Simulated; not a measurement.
# Al-Os-Al stack of (111) layers: lattice stability ahead of a resistivity run, part 2 of 3

Question: is the lattice of Al-Os-Al stack of (111) layers stable, and if so, what are its coupling constant and resistivity?

DFT LDA, scalar-relativistic, plane waves, PAW; PAW set soft_1.

So far. Step 3 (Tight relaxation): Little changed from the start: no atom moved by 0.005 Å and no cell edge by 0.1 %.

## Step 4: Phonons: q 2×2×1, k 6×6×1

Couplings are defined for a stable lattice alone, so phonons come first.

input.yaml

```yaml
crystal:
  lattice:
    - [2.7663729097, 0.0, 0.0]
    - [-1.3831864548, 2.3957492161, 0.0]
    - [0.0, 0.0, 32.6490652006]
  atoms:
    - { symbol: Al, position: [0.0, 0.0, 0.1743486352] }
    - { symbol: Os, position: [0.3333333333, 0.6666666667, 0.2362170234] }
    - { symbol: Al, position: [0.6666666667, 0.3333333333, 0.2980854116] }
  periodic: [true, true, false]
kpoints:
  mp_grid: { grid: [6, 6, 1] }
hamiltonian:
  xc: lda
  pseudopotentials: { kind: paw, paw: { folder: soft_1 }, xc_functional: pbe }
scf:
  occupations: { method: methfessel_paxton, width: 0.2 }
output:
  eigenvalues: true
phonons:
  method: dfpt
  qmesh: [2, 2, 1]
  temperatures: { t_max: 1000, t_step: 50 }
  qpath:
    path:
      - [0.0, 0.0, 0.0]
      - [0.5, 0.0, 0.0]
      - [0.33333333, 0.33333333, 0.0]
      - [0.0, 0.0, 0.0]
    npoints: 10
```

Command:

```console
dft run input.yaml --threads 4 --pin off --max-ram 12288MiB --backend cpu --events-out ev --progress --plain --runs-dir out
```

Numbers of over 12 decimals in the logs are rounded to 6 here.

The log of the run:

```text
Warning: crystal.symmetry: narrowed to the stabiliser of the run's FFT grids — unitary ops 12 → 6. A phonons.method: dfpt run fills in the rows of the dynamical matrix that it does not solve by its symmetry operations, which is exact only for operations that map its FFT grids onto themselves: filled in by any other, the frequencies could depend on the order in which like atoms are typed, or, by more than the grids' own error, on where the crystal sits among the grids' points. Excluded: 6 operations. The run can therefore solve more perturbations, solve them on more k-points, or both, and cost more. [rest of the remark cut]
[...]
Crystal: 3 atoms, lattice volume = 216.383 Å³
Basis set: ecut = 420 eV, 4237 PW (Γ), exchange–correlation on 40×40×450 points (8 copies of the dense FFT grid, shifted against one another)
Bands: 15, of which v1, the nominal top of the filled ones, is band 11 counted from 1 (10 counted from 0)
Symmetry: 12 space group operations
k-points: 7 of 36 (irreducible under 6 space group operations, time reversal used)
[...]
SCF iter   1: F=—  HF=-12146.336096 eV  |F-HF|=—  |Δ(HF+E_count)|=         —  Δρ=2.52e-2  dr2=1.16e1  ethr=3.10e-3  ⟨swp⟩=15.3  Hψ=1170  notcnv=0
[...]
SCF iter  11: F=-12144.759503 eV  HF=-12144.759503 eV  |F-HF|=8.55e-11  |Δ(HF+E_count)|=  7.68e-10  S|Δr|=    0.00e0  Δρ=5.26e-8  dr2=7.99e-12  ethr=1.00e-12  ⟨swp⟩=16.1  Hψ=1041  notcnv=0
SCF 1 converged in 11 iterations: F = -12144.759503 eV  dr2 = 7.99e-12
[...]
phonons: the bands overlap, so this run is a metal and interpolates without the dipole-dipole term. If the crystal is really an insulator or semiconductor, its LO-TO splitting is missing
NSCF: frozen V_eff on 7 k-points
[...]
DFPT response loops at q = (0, 0, 0) (fractional): preconditioner auto → none (partly filled bands, converged f_vac=0.729); β = 0.50; Broyden in place of MSR1
[...]
SCF converged after 11 iterations
Stability not checked: this state was not tested for a lower state beside it, because cold or Methfessel-Paxton smearing, or corrected tetrahedra, fill the levels in a way that the test cannot read (fill_not_monotonic; see scf.lower_state_search)
Free energy (F): -12144.759503 eV
[...]
Internal energy: -12144.761532 eV  (E = F + TS)
E sigma→0 (E₀):  -12144.760011 eV
Entropy (-TS):   0.002029 eV (0.676 meV/atom)
Fermi energy:    -4.479776 eV
[...]
--- Band table (eV; the first three rows and the last of 7) ---
  k-point 0: bands = [... 7 lower, -7.1457, -6.9125, -6.9125, -6.2397, -4.2688, -4.2688, -1.1340, -0.6952]
  k-point 1: bands = [... 7 lower, -7.6628, -6.8127, -6.6624, -6.0180, -4.6070, -3.8657, -0.5350, 0.1918]
  k-point 2: bands = [... 7 lower, -7.5981, -6.9478, -5.5193, -5.2448, -3.7014, -3.0440, -1.2669, -0.1674]
  k-point 6: bands = [... 7 lower, -8.3958, -8.3749, -5.4421, -3.9001, -3.9001, -2.2019, -2.2019, -2.0708]
--- Phonons (Γ-DFPT): 6 representative perturbations + reference (Σ response iterations 28) ---
  ASR residual: 2.052e-4 → 0.000e0 eV/Å²; symmetrization residual: 5.496e-6 eV/Å²
  The last average, over the group as it would stand without the narrowing to the FFT grids, took up to 2.366e-6 eV/Å² of the zone centre's force constants
  ASR residual per site (eV/Å²): 7.08e-6 2.05e-4 2.25e-6
  Γ frequencies (cm⁻¹): 0.00 0.00 0.00 137.54 137.54 144.07 144.07 267.68 325.91
--- Phonons (arbitrary-q DFPT): 2 irreducible q on the 2×2×1 mesh ---
  q = [0.0000, 0.0000, 0.0000] (star 1, of the zone-centre solve; hermiticity 6.69e-7, symmetrization 6.68e-12, taken by the last average 1.44e-7): -0.00 -0.00 0.00 137.54 137.54 144.07 144.07 267.68 325.91
  q = [0.0000, -0.5000, 0.0000] (star 3, 9 solved perturbations on 13 of 36 k-point pairs; hermiticity 9.26e-7, symmetrization 7.43e-8, taken by the last average 9.15e-8): -105.67 123.78 160.73 217.87 226.57 251.26 283.26 328.76 365.64
  sum rule: each row above includes the acoustic sum rule's correction from the zone centre's row sums; it moved no ω² by more than (0.54 cm⁻¹)²
  mesh force constants: q→R imaginary residual 1.56e-17; ASR residual 2.052e-4 → 0.000e0 eV/Å²; symmetrization residual 1.066e-14 eV/Å²
  interpolated dispersion: 31 rows × 9 modes
  density of states and harmonic sums: on the 26×26×1 q-mesh, interpolated from the force constants of a 2×2×1 supercell (no non-analytic term)
  largest difference from the sums on the solved wave vectors: F 7.79e-2 eV, S 1.21e-4 and C_V 4.28e-5 eV/K
  zero-point energy: 0.112746 eV/cell   skipped modes (ω ≤ 0): 72, of them read as no rigid motion or as one in doubt: 69 (9.985e-1 modes/cell left out, lowest -122.77 cm⁻¹)   left out of the sums: 1.11e-1 of the cell's modes: C_V's classical limit lies that fraction below 3 k_B per atom; for a crystal, a wire or a layer, F and S can be off by more, and a phonons.interpolated_qmesh denser along its periods is the remedy for the sampling
```

Run time: 25 s. Hardware: 4 threads of Arm Neoverse V1, shared host; peak memory 0.61 GiB.

In the SCF lines HF is the Harris–Foulkes energy and dr2 the Hartree energy of the density residual, in eV; the loop may stop once dr2 is under the threshold and the program's other checks hold. Hψ counts applications of the Hamiltonian.

This step gave:

| Item | Value |
| --- | --- |
| share of imaginary modes in the plain interpolation between solved wavevectors | 0.1109 |
| highest frequency, solved or plainly interpolated | 365.6 cm⁻¹ |

Solved on the 2×2×1 mesh alone; all other wavevectors are interpolated. The phonon branches at the labelled points (cm⁻¹):

| point | branch 1 | branch 2 | branch 3 | branch 4 | branch 5 | branch 6 | branch 7 | branch 8 | branch 9 |
| --- | --- | --- | --- | --- | --- | --- | --- | --- | --- |
| Γ | 0 | 0 | 0 | 138 | 138 | 144 | 144 | 268 | 326 |
| halfway | -80 | 91 | 126 | 174 | 196 | 249 | 266 | 280 | 297 |
| M | -106 | 124 | 161 | 218 | 227 | 251 | 283 | 329 | 366 |
| halfway | -115 | 137 | 158 | 251 | 255 | 257 | 278 | 322 | 351 |
| K | -123 | 152 | 152 | 266 | 266 | 298 | 304 | 304 | 316 |
| halfway | -90 | 109 | 130 | 198 | 213 | 267 | 271 | 287 | 292 |
| Γ | 0 | 0 | 0 | 138 | 138 | 144 | 144 | 268 | 326 |

The phonon branches as a text plot (rows in cm⁻¹):

```
    355 |               ************
    335 |*            **  ********  ****   *******              *
    315 | ********  **  **        ******************     *******
    294 |         ******              *******     *******
    274 |********************************************************
    254 |         **********************   *******    ***
    233 |       **        *********            *****  ***
    213 |     ****  ***********                   ****   **
    193 |     **********                            *****
    172 |   ****  **                                  *******
    152 |*********    ******************************     ********
    131 |*****    ****    ***********          *******       ****
    111 |       **  ******                          *****
     91 |     **  **                                  *****
     70 |   ******                                       ****
     50 |   **                                             *****
     30 | **                                                 ***
      9 |*                                                      *
    -11 |
    -31 | **                                                 ***
    -52 |   ****                                           **
    -72 |       ****                                  *****
    -92 |           ******                        ****
   -113 |                 ************************
         Γ                   M           K                      Γ
```

Lowest modes at the softest wavevector of the mesh. The modes at q = (0.500, 0.000, 0.000) (shares of kinetic energy by element, %) (negative means imaginary):

| mode | frequency (cm⁻¹) | Al % | Os % |
| --- | --- | --- | --- |
| 1 | -105.7 | 5 | 95 |
| 2 | 123.8 | 10 | 90 |
| 3 | 160.7 | 22 | 78 |
| 4 | 217.9 | 90 | 10 |
| 5 | 226.6 | 100 | 0 |
| 6 | 251.3 | 100 | 0 |

Displacements in mode 1 (-105.7 cm⁻¹), the largest set to 1, in the home cell:
```
Al1  0.36  0.21  0.17
Os2 -0.07 -0.04  1.00
Al3  0.36  0.21  0.17
```

Displacements in mode 5 (226.6 cm⁻¹), the largest set to 1, in the home cell:
```
Al1 -0.58  1.00  0.00
Os2  0.00  0.00  0.00
Al3  0.58 -1.00  0.00
```

Among the solved wavevectors the lowest mode, translations apart, is -106 cm⁻¹, imaginary.

## Step 5: Phonons by linear response: q 3×3×1, k 9×9×1

An imaginary mode on so few k-points may come from the sampling, so the phonons are repeated with another q and k mesh.

Changes to input.yaml since step 4:

```diff
@@ -11,3 +11,3 @@
 kpoints:
-  mp_grid: { grid: [6, 6, 1] }
+  mp_grid: { grid: [9, 9, 1] }
 hamiltonian:
@@ -21,3 +21,3 @@
   method: dfpt
-  qmesh: [2, 2, 1]
+  qmesh: [3, 3, 1]
   temperatures: { t_max: 1000, t_step: 50 }
```

The log of the run:

```text
[...]
Crystal: 3 atoms, lattice volume = 216.383 Å³
Basis set: ecut = 420 eV, 4237 PW (Γ), exchange–correlation on 40×40×450 points (8 copies of the dense FFT grid, shifted against one another)
Bands: 15, of which v1, the nominal top of the filled ones, is band 11 counted from 1 (10 counted from 0)
Symmetry: 12 space group operations
k-points: 12 of 81 (irreducible under 6 space group operations, time reversal used)
[...]
SCF iter   1: F=—  HF=-12146.407995 eV  |F-HF|=—  |Δ(HF+E_count)|=         —  Δρ=2.49e-2  dr2=1.15e1  ethr=3.10e-3  ⟨swp⟩=15.2  Hψ=2023  notcnv=0
[...]
SCF iter  12: F=-12144.780434 eV  HF=-12144.780434 eV  |F-HF|=2.18e-11  |Δ(HF+E_count)|=  1.75e-10  S|Δr|=    0.00e0  Δρ=2.73e-8  dr2=2.36e-12  ethr=1.00e-12  ⟨swp⟩=15.4  Hψ=1714  notcnv=0
SCF 1 converged in 12 iterations: F = -12144.780434 eV  dr2 = 2.36e-12
[...]
WARN: eigensolver did not converge in 4 slots of this pass, the one above among them; of largest residual over every band (k=8): 1 band(s) unlocked (lowest unlocked band 14, counted from 0; max residual 4.88e-4 eV among the unlocked bands, 4.88e-4 eV over every band); of lowest unlocked band (k=2): band 14
[...]
SCF converged after 12 iterations
[...]
Free energy (F): -12144.780434 eV
[...]
Internal energy: -12144.778642 eV  (E = F + TS)
E sigma→0 (E₀):  -12144.779986 eV
Entropy (-TS):   -0.001792 eV (-0.597 meV/atom)
Fermi energy:    -4.242179 eV
[...]
--- Band table (eV; the first three rows and the last of 12) ---
  k-point 0: bands = [... 7 lower, -7.0815, -6.7319, -6.7319, -6.1947, -4.1211, -4.1211, -1.1216, -0.6870]
  k-point 1: bands = [... 7 lower, -7.1446, -6.8604, -6.4380, -6.3263, -4.2845, -3.9917, -0.8491, -0.2612]
  k-point 2: bands = [... 7 lower, -7.7024, -7.0174, -6.2650, -5.2000, -4.6496, -3.4722, -0.1021, 0.7488]
  k-point 11: bands = [... 7 lower, -8.2489, -8.2489, -5.3896, -3.8253, -3.8253, -2.1663, -2.1663, -1.9814]
[...]
ASR residual: 6.110e-5 → 0.000e0 eV/Å²; symmetrization residual: 2.451e-6 eV/Å²
[...]
ASR residual per site (eV/Å²): 4.75e-6 6.11e-5 4.58e-6
  Γ frequencies (cm⁻¹): 0.00 0.00 0.00 136.28 136.28 144.65 144.65 265.59 317.07
--- Phonons (arbitrary-q DFPT): 3 irreducible q on the 3×3×1 mesh ---
[...]
q = [0.3333, 0.3333, 0.0000] (star 2, 6 solved perturbations in 192 linear systems a pass and spin channel, the states on 45 of 81 k-point pairs; hermiticity 5.52e-7, symmetrization 4.95e-8, taken by the last average 1.89e-8): -74.03 151.68 151.68 271.71 271.71 274.67 274.67 300.44 336.83
[...]
interpolated dispersion: 31 rows × 9 modes
[...]
```

Run time: 79 s. Hardware: 4 threads; peak memory 0.75 GiB.

This step gave:

| Quantity | Value |
| --- | --- |
| share of imaginary modes in the plain interpolation between solved wavevectors | 0.0307 |
| highest frequency, solved or plainly interpolated | 367.8 cm⁻¹ |

Solved on the 3×3×1 mesh alone; all other wavevectors are interpolated. The phonon branches at the labelled points (cm⁻¹):

| point | branch 1 | branch 2 | branch 3 | branch 4 | branch 5 | branch 6 | branch 7 | branch 8 | branch 9 |
| --- | --- | --- | --- | --- | --- | --- | --- | --- | --- |
| Γ | 0 | 0 | 0 | 136 | 136 | 145 | 145 | 266 | 317 |
| halfway | 45 | 95 | 115 | 180 | 191 | 228 | 277 | 286 | 300 |
| M | 36 | 135 | 155 | 215 | 221 | 257 | 286 | 319 | 368 |
| halfway | -45 | 142 | 154 | 242 | 245 | 262 | 283 | 312 | 355 |
| K | -74 | 152 | 152 | 272 | 272 | 275 | 275 | 300 | 337 |
| halfway | 41 | 108 | 124 | 197 | 208 | 240 | 284 | 293 | 301 |
| Γ | 0 | 0 | 0 | 136 | 136 | 145 | 145 | 266 | 317 |

The phonon branches as a text plot (rows in cm⁻¹):

```
    359 |               *************
    340 |             **             *************
    322 |***        **    *********               **         ****
    303 |   ********  ****         **************************
    285 |       *************************  ****************
    267 |*******               *******************    ***  ******
    248 |       **  ***********    **        *********
    230 |         **        *******            *****     **
    211 |     ****    **********                  *******
    193 |         ******                            *********
    175 |   ********                                  *******
    156 | ******        ***********************          *******
    138 |*****      ****  ************       *******         ****
    119 |         **  ****                        ****
    101 |       ******                              *****
     82 |     ****                                    *****
     64 |   ****                                         ****
     46 |   **  ************                        *****  **
     27 | **  **            ****                  **     **  ***
      9 |*  **                                             ******
    -10 | **                    **
    -28 |                         *            ***
    -46 |                          **        **
    -65 |                            ********
         Γ                   M           K                      Γ
```

Lowest modes at the softest wavevector of the mesh. Modes at q = (0.333, 0.333, 0.000), with each element's share of the kinetic energy (negative means imaginary):

| mode | frequency (cm⁻¹) | Al % | Os % |
| --- | --- | --- | --- |
| 1 | -74.0 | 4 | 96 |
| 2 | 151.7 | 22 | 78 |
| 3 | 151.7 | 22 | 78 |
| 4 | 271.7 | 88 | 12 |
| 5 | 271.7 | 88 | 12 |
| 6 | 274.7 | 89 | 11 |

Displacements in mode 1 (-74.0 cm⁻¹), the largest set to 1, in the home cell (x, y, z of the real part, then of the imaginary part):
```
Al1  0.00 -0.26  0.00  0.26  0.00  0.00
Os2  0.00  0.00 -1.00  0.00  0.00  0.00
Al3 -0.23  0.13  0.00  0.13  0.23  0.00
```

Displacements in mode 5 (271.7 cm⁻¹), the largest set to 1, in the home cell (x, y, z of the real part, then of the imaginary part):
```
Al1  0.01  0.03  1.00  0.03 -0.01 -0.01
Os2  0.00 -0.08  0.00 -0.11  0.00  0.00
Al3  0.14  0.08  0.11 -0.08  0.14  0.12
```

The modes has structure finer than the step of the table below, so its rows give means over 20 cm⁻¹, whole bins alone (the curve runs from -84 to 388 cm⁻¹). Peaks (cm⁻¹: height): Al 153.5: 0.0206, 221.8: 0.0363, 257.5: 0.0563, 284.2: 0.0733, 302.0: 0.0464, 340.6: 0.0218; Os -30.6: 0.00725, 40.7: 0.0288, 150.6: 0.0381, 284.2: 0.0151.

Phonopy on the run's constants, 21x21x1 mesh, Gaussian sigma 3.4 cm⁻¹. The modes by wavenumber; means over each step; values in 1/cm⁻¹/cell:

| wavenumber (cm⁻¹) | Al | Os |
| --- | --- | --- |
| -60 | 2.5e-4 | 0.00487 |
| -40 | 3.1e-4 | 0.00463 |
| -20 | 2.0e-4 | 0.00242 |
| 0 | 4.3e-4 | 0.00190 |
| 20 | 0.00159 | 0.00888 |
| 40 | 0.00388 | 0.0221 |
| 60 | 8.8e-4 | 0.00503 |
| 80 | 9.0e-4 | 0.00633 |
| 100 | 0.00128 | 0.00964 |
| 120 | 0.00256 | 0.0172 |
| 140 | 0.0109 | 0.0313 |
| 160 | 0.0142 | 0.0136 |
| 180 | 0.0143 | 0.00102 |
| 200 | 0.0217 | 0.00150 |
| 220 | 0.0325 | 0.00215 |
| 240 | 0.0257 | 0.00154 |
| 260 | 0.0408 | 0.00156 |
| 280 | 0.0447 | 0.00754 |
| 300 | 0.0382 | 0.00462 |
| 320 | 0.0166 | 0.00116 |
| 340 | 0.0164 | 1.8e-5 |
| 360 | 0.0113 | 5.0e-6 |

No LO-TO term; unit eigenvectors of the mass-weighted matrix. Modes at Γ, with each element's share of the kinetic energy:

| mode | frequency (cm⁻¹) | symmetry | Al % | Os % |
| --- | --- | --- | --- | --- |
| 1 | 0.0 | unnamed | 22 | 78 |
| 2 | 0.0 | unnamed | 22 | 78 |
| 3 | 0.0 | unnamed | 22 | 78 |
| 4 | 136.3 | Eg | 100 | 0 |
| 5 | 136.3 | Eg | 100 | 0 |
| 6 | 144.6 | Eu | 78 | 22 |
| 7 | 144.6 | Eu | 78 | 22 |
| 8 | 265.6 | A1g | 100 | 0 |
| 9 | 317.1 | A2u | 78 | 22 |

Displacements in mode 5 (136.3 cm⁻¹), the largest set to 1:
```
Al1  1.00  0.04  0.00
Os2  0.00  0.00  0.00
Al3 -1.00 -0.04  0.00
```

Displacements in mode 9 (317.1 cm⁻¹), the largest set to 1:
```
Al1  0.00  0.00  1.00
Os2  0.00  0.00 -0.28
Al3  0.00  0.00  1.00
```

Among the solved wavevectors the lowest mode, translations apart, is -74 cm⁻¹, imaginary.

[end of part 2 of 3]

[Logs are printed without paths, hosts, clocks, repeated set-up lines and the standing remarks that a program may print on its own settings, such as how far it seeks lower states.]

[Hosts, paths, dates, database ids (printed as entryN), source tags and the programs' standing remarks are cut or masked in the printed files.]
